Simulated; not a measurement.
# How the conductance of ZrB2/MoSe2/Hf changes with thickness, part 2 of 6

Aim: the conductance of ZrB2/MoSe2/Hf junctions as the barrier thickens. The lower electrode is ZrB2 AlB2(0001), the upper one Hf hcp(0001); the barrier is MoSe2 3R layers (two layers in the relaxed core). In the first transport cell, after relaxation, the nearest pair of electrode and barrier is B–Se at 3.25 Å, at a slant, too long for a bond, at the lower face and Hf–Se at 2.73 Å, along the normal, at the upper one. A gap without bonds adds to the barrier. All share a net of side 3.18 Å, which strains the lower electrode by +0.0 %, the upper one by -0.6 % and the barrier by -3.6 %, against typed lattice constants near PBE's. The first steps treat the bulk electrodes alone.

PBE+D3(BJ) DFT, plane waves, PAW files (the session's first sound run).

So far: The starting structure; Layer spacing of the electrode, 3 atoms, electrode ZrB2 AlB2(0001); Layer spacing of the electrode, 2 atoms, electrode Hf hcp(0001).

## 4. Relaxation

System of this step: ZrB2/MoSe2/Hf. The cell holds 16 atoms: 2 Zr, 4 B, 4 Se, 2 Mo and 4 Hf. Cell: a = 3.180 Å, b = 3.180 Å, c = 44.540 Å, α = 90.0°, β = 90.0°, γ = 120.0°. Vacuum lies along c.

The starting distances are typed guesses, too rough for a quantity that is exponential in distance. A short slab in vacuum serves: only the barrier and the layers next to it are taken over, and later cells can add or drop layers in the barrier's middle. The dipole correction removes the field that unlike faces would set up across the vacuum. Dispersion is added because the sheets are held by van der Waals forces.

The input, input.yaml:

```yaml
crystal:
  lattice:
    - [3.18, 0.0, 0.0]
    - [-1.59, 2.753960784, 0.0]
    - [0.0, 0.0, 44.5398072917]
  atoms:
    - { symbol: Zr, position: [0.0, 0.0, 0.1796146074] }
    - { symbol: B, position: [0.33333333, 0.66666667, 0.2194665984] }
    - { symbol: B, position: [0.66666667, 0.33333333, 0.2194665984] }
    - { symbol: Zr, position: [0.0, 0.0, 0.2593185894] }
    - { symbol: B, position: [0.33333333, 0.66666667, 0.2991705804] }
    - { symbol: B, position: [0.66666667, 0.33333333, 0.2991705804] }
    - { symbol: Se, position: [0.0, 0.0, 0.3642808756] }
    - { symbol: Mo, position: [0.66666667, 0.33333333, 0.4017754249] }
    - { symbol: Se, position: [0.0, 0.0, 0.4392699742] }
    - { symbol: Se, position: [0.66666667, 0.33333333, 0.5094693499] }
    - { symbol: Mo, position: [0.33333333, 0.66666667, 0.5469638992] }
    - { symbol: Se, position: [0.66666667, 0.33333333, 0.5844584485] }
    - { symbol: Hf, position: [0.66666667, 0.33333333, 0.6495687437] }
    - { symbol: Hf, position: [0.33333333, 0.66666667, 0.7065076267] }
    - { symbol: Hf, position: [0.66666667, 0.33333333, 0.7634465096] }
    - { symbol: Hf, position: [0.33333333, 0.66666667, 0.8203853926] }
kpoints:
  mp_grid: { grid: [8, 8, 1] }
scf:
  occupations: { method: fermi_dirac, width: 0.1 }
  max_iter: 150
hamiltonian:
  xc: pbe
  dispersion: d3bj
efield:
  axis: 3
  dipole_correction: true
relax:
  f_tol: 0.04
  max_steps: 60
output:
  forces: true
```

Command:

```console
$ dft run input.yaml --threads 4 --pin off --max-ram 10240MiB --backend cpu --events-out ev --progress --plain --runs-dir out
```

Numbers of over 12 decimals in the logs are rounded to 6 here.

The program printed:

```text
[...]
Crystal: 16 atoms, lattice volume = 390.062 Å³
Basis set: ecut = 420 eV, 7637 PW (Γ), exchange–correlation on 48×48×600 points (8 copies of the dense FFT grid, shifted against one another)
Bands: 140, of which v1, the nominal top of the filled ones, is band 116 counted from 1 (115 counted from 0)
Symmetry: 6 space group operations
[...]
k-points: 10 of 64 (time reversal used)
[...]
SCF iter   1: F=—  HF=-103675.958369 eV  |F-HF|=—  |Δ(HF+E_count)|=         —  Δρ=9.29e-3  dr2=1.47e1  ethr=1.77e-3  p=0.057 e·Å  D=2.65e-2 V/Å  ΔV_dip=-1.18 eV  dr2_dipole=1.41e1  V_vac-E_F(+/−)=4.40/5.56 eV  ⟨swp⟩=7.2  Hψ=5162  notcnv=0  defer=8
efield: sawtooth ramp at fractional position 0.9500 (placed from the atoms, in the widest stretch of the axis that holds none; the zero of the levels goes with the place), width 0.1000; the density the first Hamiltonian is built on has a dipole p = 0.057 e·Å; the dipole correction subtracts the counter field D = 2.65e-2 V/Å, which shifts the + side's vacuum level by -1.18 eV against the − side's; the planar-averaged density in the ramp window peaks in size at 3.2e-4 e/Å³
[...]
SCF iter   2: F=—  HF=-103675.735870 eV  |F-HF|=—  |Δ(HF+E_count)|=   2.22e-1  Δρ=6.46e-3  dr2=4.01e0  ethr=1.77e-3  p=0.016 e·Å  D=7.58e-3 V/Å  ΔV_dip=-0.34 eV  dr2_dipole=3.07e0  V_vac-E_F(+/−)=4.34/4.68 eV  ⟨swp⟩=2.8  Hψ=1921  notcnv=0  defer=29
[...]
SCF iter   9: F=-103675.657032 eV  HF=-103675.657037 eV  |F-HF|=5.31e-6  |Δ(HF+E_count)|=   4.59e-6  Δρ=2.20e-5  dr2=7.66e-6  ethr=1.72e-8  p=0.001 e·Å  D=4.08e-4 V/Å  ΔV_dip=-0.02 eV  dr2_dipole=2.47e-7  V_vac-E_F(+/−)=4.36/4.38 eV  ⟨swp⟩=4.5  Hψ=4699  notcnv=0
WARN: efield: at this solve's end the planar-averaged density reaches 4.63e-5 e/Å³ inside the ramp window [0.9275, 0.0725] (bound 1e-5 e/Å³); the window's nearer edge stands 4.77 Å from this solve's nearest atom along the axis. Its work functions, free energy, forces, stress, dipole, levels and responses can be off, and this figure does not tell by how much. A short vacuum, a low `basis.ecutwfc` or `basis.ecutrho_ratio` and negative occupations (`scf.occupations.method`) can put density there. See the manual's quickstart, § The vacuum guard
SCF 1 converged in 9 iterations: F = -103675.657032 eV  dr2 = 7.66e-6
[...]
relax step   1: F+E_penalty+E_count = -103675.65703164 eV  Δ(F+E_penalty+E_count) = +0.000e0 eV  max|allowed force component| = 1.292e0 eV/Å  Δτ_max = 0.0000 Å  (9 SCF iters, dr2 threshold 4.00e-5 eV, accepted)
[...]
SCF iter   1: F=—  HF=-103676.187598 eV  |F-HF|=—  |Δ(HF+E_count)|=         —  Δρ=1.11e-2  dr2=4.70e0  ethr=2.02e-3  p=0.001 e·Å  D=4.10e-4 V/Å  ΔV_dip=-0.02 eV  dr2_dipole=9.60e-1  V_vac-E_F(+/−)=4.38/4.40 eV  ⟨swp⟩=1.0  Hψ=4859  notcnv=0  defer=9
efield: sawtooth ramp at fractional position 0.9500 (handed on by an earlier solve), width 0.1000; the density the first Hamiltonian is built on has a dipole p = 0.001 e·Å; the dipole correction subtracts the counter field D = 4.10e-4 V/Å, which shifts the + side's vacuum level by -0.02 eV against the − side's; the planar-averaged density in the ramp window peaks in size at 3.3e-5 e/Å³
[...]
SCF iter   2: F=—  HF=-103675.995894 eV  |F-HF|=—  |Δ(HF+E_count)|=   1.92e-1  Δρ=7.00e-3  dr2=7.11e-1  ethr=2.02e-3  p=0.002 e·Å  D=9.18e-4 V/Å  ΔV_dip=-0.04 eV  dr2_dipole=1.56e-1  V_vac-E_F(+/−)=4.17/4.21 eV  ⟨swp⟩=2.8  Hψ=2048  notcnv=0  defer=10
[...]
SCF iter   8: F=-103675.914385 eV  HF=-103675.914420 eV  |F-HF|=3.57e-5  |Δ(HF+E_count)|=   1.13e-5  Δρ=3.54e-5  dr2=3.07e-5  ethr=4.31e-8  p=0.005 e·Å  D=2.43e-3 V/Å  ΔV_dip=-0.11 eV  dr2_dipole=1.01e-5  V_vac-E_F(+/−)=4.30/4.41 eV  ⟨swp⟩=4.6  Hψ=5518  notcnv=0
[...]
SCF 2 converged in 8 iterations: F = -103675.914385 eV  dr2 = 3.07e-5
relax step   2: F+E_penalty+E_count = -103675.91438453 eV  Δ(F+E_penalty+E_count) = -2.574e-1 eV  max|allowed force component| = 6.449e-1 eV/Å  Δτ_max = 0.1945 Å  (8 SCF iters, dr2 threshold 1.00e-4 eV, accepted)
SCF iter   1: F=—  HF=-103676.184453 eV  |F-HF|=—  |Δ(HF+E_count)|=         —  Δρ=1.12e-2  dr2=8.53e0  ethr=3.10e-3  p=0.005 e·Å  D=2.43e-3 V/Å  ΔV_dip=-0.11 eV  dr2_dipole=2.88e0  V_vac-E_F(+/−)=4.27/4.37 eV  ⟨swp⟩=4.1  Hψ=3333  notcnv=0  defer=4
[...]
SCF iter   8: F=-103675.996121 eV  HF=-103675.996128 eV  |F-HF|=6.63e-6  |Δ(HF+E_count)|=   2.95e-6  Δρ=1.92e-5  dr2=7.95e-6  ethr=1.12e-8  p=0.003 e·Å  D=1.20e-3 V/Å  ΔV_dip=-0.05 eV  dr2_dipole=3.17e-7  V_vac-E_F(+/−)=4.34/4.39 eV  ⟨swp⟩=3.3  Hψ=5271  notcnv=0
[...]
SCF 3 converged in 8 iterations: F = -103675.996121 eV  dr2 = 7.95e-6
relax step   3: F+E_penalty+E_count = -103675.99612130 eV  Δ(F+E_penalty+E_count) = -8.174e-2 eV  max|allowed force component| = 1.590e-1 eV/Å  Δτ_max = 0.1935 Å  (8 SCF iters, dr2 threshold 2.60e-5 eV, accepted)
[...]
relax step   4: F+E_penalty+E_count = -103676.01230298 eV  Δ(F+E_penalty+E_count) = -1.618e-2 eV  max|allowed force component| = 4.407e-2 eV/Å  Δτ_max = 0.1081 Å  (10 SCF iters, accepted)
[...]
SCF iter  11: F=-103676.019245 eV  HF=-103676.019245 eV  |F-HF|=1.14e-7  |Δ(HF+E_count)|=   8.69e-8  Δρ=1.53e-6  dr2=6.65e-8  ethr=4.31e-11  p=0.003 e·Å  D=1.25e-3 V/Å  ΔV_dip=-0.06 eV  dr2_dipole=5.59e-8  V_vac-E_F(+/−)=4.34/4.39 eV  ⟨swp⟩=6.2  Hψ=5363  notcnv=0
[...]
SCF 5 converged in 11 iterations: F = -103676.019245 eV  dr2 = 6.65e-8
relax step   5: F+E_penalty+E_count = -103676.01924529 eV  Δ(F+E_penalty+E_count) = -6.942e-3 eV  max|allowed force component| = 3.749e-2 eV/Å  Δτ_max = 0.0982 Å  (11 SCF iters, accepted)
SCF converged after 11 iterations
Free energy (F): -103676.019245 eV
[...]
Internal energy: -103675.695389 eV  (E = F + TS)
E sigma→0 (E₀):  -103675.857317 eV
Entropy (-TS):   -0.323857 eV (-20.241 meV/atom)
Fermi energy:    9.647079 eV
Dipole field:    D = 0.001020 V/Å  (p = 0.002198 e·Å, saw-weighted, corrected)
Work function:   Φ+ = 4.3449 eV   Φ− = 4.3902 eV
Levels:          The Fermi level and band energies are counted from a zero that moves with the ramp; work functions are not
Vacuum region:   at the solve's end the planar-averaged density reaches 2.06e-5 e/Å³ inside the ramp window [0.9275, 0.0725] (bound 1e-5 e/Å³)
[...]
--- Forces (eV/Å), atoms counted from 1 ---
  atom   1  Zr     0.00000000    -0.00000000     0.03386341
  atom   2  B     -0.00000000    -0.00000000     0.00538602
  atom   3  B      0.00000000     0.00000000     0.00631124
  atom   4  Zr     0.00000000    -0.00000000    -0.03742950
  atom   5  B      0.00000000    -0.00000000     0.01742343
  atom   6  B      0.00000000     0.00000000     0.01664050
  atom   7  Se     0.00000000    -0.00000000    -0.03525938
  atom   8  Mo     0.00000000     0.00000000     0.00808366
  atom   9  Se     0.00000000    -0.00000000    -0.01512647
  atom  10  Se     0.00000000    -0.00000000    -0.00047063
  atom  11  Mo     0.00000000     0.00000000     0.03749437
  atom  12  Se     0.00000000    -0.00000000    -0.00196084
  atom  13  Hf     0.00000000     0.00000000    -0.00405809
  atom  14  Hf     0.00000000    -0.00000000    -0.02516308
  atom  15  Hf     0.00000000     0.00000000     0.01253903
  atom  16  Hf     0.00000000    -0.00000000    -0.01828063
  max |Σ_I F_I| component: 6.97e-6 eV/Å
--- Relaxed structure (5 steps of the walk, 5 accepted, 0 SCFs on fresh bases) ---
  F+E_penalty+E_count = -103676.01924529 eV   max|allowed force component| = 3.749e-2 eV/Å
  atoms:
    - { symbol: Zr, position: [-2.8912057967412644e-17, 1.6190752459683132e-17, 0.187244] }
    - { symbol: B, position: [0.333333, 0.666667, 0.225041] }
    - { symbol: B, position: [0.666667, 0.333333, 0.225025] }
[...]
- { symbol: B, position: [0.333333, 0.666667, 0.302202] }
    - { symbol: B, position: [0.666667, 0.333333, 0.301956] }
    - { symbol: Se, position: [-2.8912057967412644e-17, 1.619075245968313e-17, 0.362371] }
    - { symbol: Mo, position: [0.666667, 0.333333, 0.401011] }
    - { symbol: Se, position: [-2.891205796741265e-17, 1.619075245968312e-17, 0.439383] }
    - { symbol: Se, position: [0.666667, 0.333333, 0.506793] }
    - { symbol: Mo, position: [0.333333, 0.666667, 0.545215] }
    - { symbol: Se, position: [0.666667, 0.333333, 0.584141] }
    - { symbol: Hf, position: [0.666667, 0.333333, 0.645507] }
    - { symbol: Hf, position: [0.333333, 0.666667, 0.700194] }
    - { symbol: Hf, position: [0.666667, 0.333333, 0.758818] }
    - { symbol: Hf, position: [0.333333, 0.666667, 0.812231] }
```

It took 89 s on 4 threads of Arm Neoverse V1, shared host; peak memory 1.6 GiB.

Relaxation path:

```tsv
step	energy less that of the first step (eV)	largest force component (eV/Å)
1	0.0000	1.2921
2	-0.2574	0.6449
3	-0.3391	0.1590
4	-0.3553	0.0441
5	-0.3622	0.0375
```

The run keeps the 6 symmetry operations that it works with, so distortions that break them were not tested.

The atoms that moved most (Å):

```tsv
atom	dx	dy	dz	length
Hf16	0.000	0.000	-0.363	0.363
Zr1	0.000	0.000	0.340	0.340
Hf14	0.000	0.000	-0.281	0.281
Zr4	0.000	0.000	0.262	0.262
B2	0.000	0.000	0.248	0.248
B3	0.000	0.000	0.248	0.248
Hf15	0.000	0.000	-0.206	0.206
Hf13	0.000	0.000	-0.181	0.181
```

The relaxed structure:

```cif
data_structure
_symmetry_space_group_name_H-M 'P 1'
_symmetry_Int_Tables_number 1
_cell_length_a 3.1800
_cell_length_b 3.1800
_cell_length_c 44.5398
_cell_angle_alpha 90.000
_cell_angle_beta 90.000
_cell_angle_gamma 120.000
_cell_volume 390.06
loop_
_atom_site_label
_atom_site_type_symbol
_atom_site_fract_x
_atom_site_fract_y
_atom_site_fract_z
_atom_site_occupancy
Zr1 Zr 0.00000 0.00000 0.18724 1
B2 B 0.33333 0.66667 0.22504 1
B3 B 0.66667 0.33333 0.22503 1
Zr4 Zr 0.00000 0.00000 0.26520 1
B5 B 0.33333 0.66667 0.30220 1
B6 B 0.66667 0.33333 0.30196 1
Se7 Se 0.00000 0.00000 0.36237 1
Mo8 Mo 0.66667 0.33333 0.40101 1
Se9 Se 0.00000 0.00000 0.43938 1
Se10 Se 0.66667 0.33333 0.50679 1
Mo11 Mo 0.33333 0.66667 0.54521 1
Se12 Se 0.66667 0.33333 0.58414 1
Hf13 Hf 0.66667 0.33333 0.64551 1
Hf14 Hf 0.33333 0.66667 0.70019 1
Hf15 Hf 0.66667 0.33333 0.75882 1
Hf16 Hf 0.33333 0.66667 0.81223 1
```

Numbers from this step:

```
free energy  : -103676.0192 eV
Fermi energy : 9.647 eV
```

The largest force component on a free atom ends at 0.037 eV/Å. At one or more of this run's solves the program warned of density in the dipole ramp over its bound, where dipole, forces and levels can be off.

[end of part 2 of 6]

[Logs are printed without paths, hosts, clocks, repeated set-up lines and the standing remarks that a program may print on its own settings, such as how far it seeks lower states.]

[Hosts, paths, dates, database ids (printed as entryN), source tags and the programs' standing remarks are cut or masked in the printed files.]
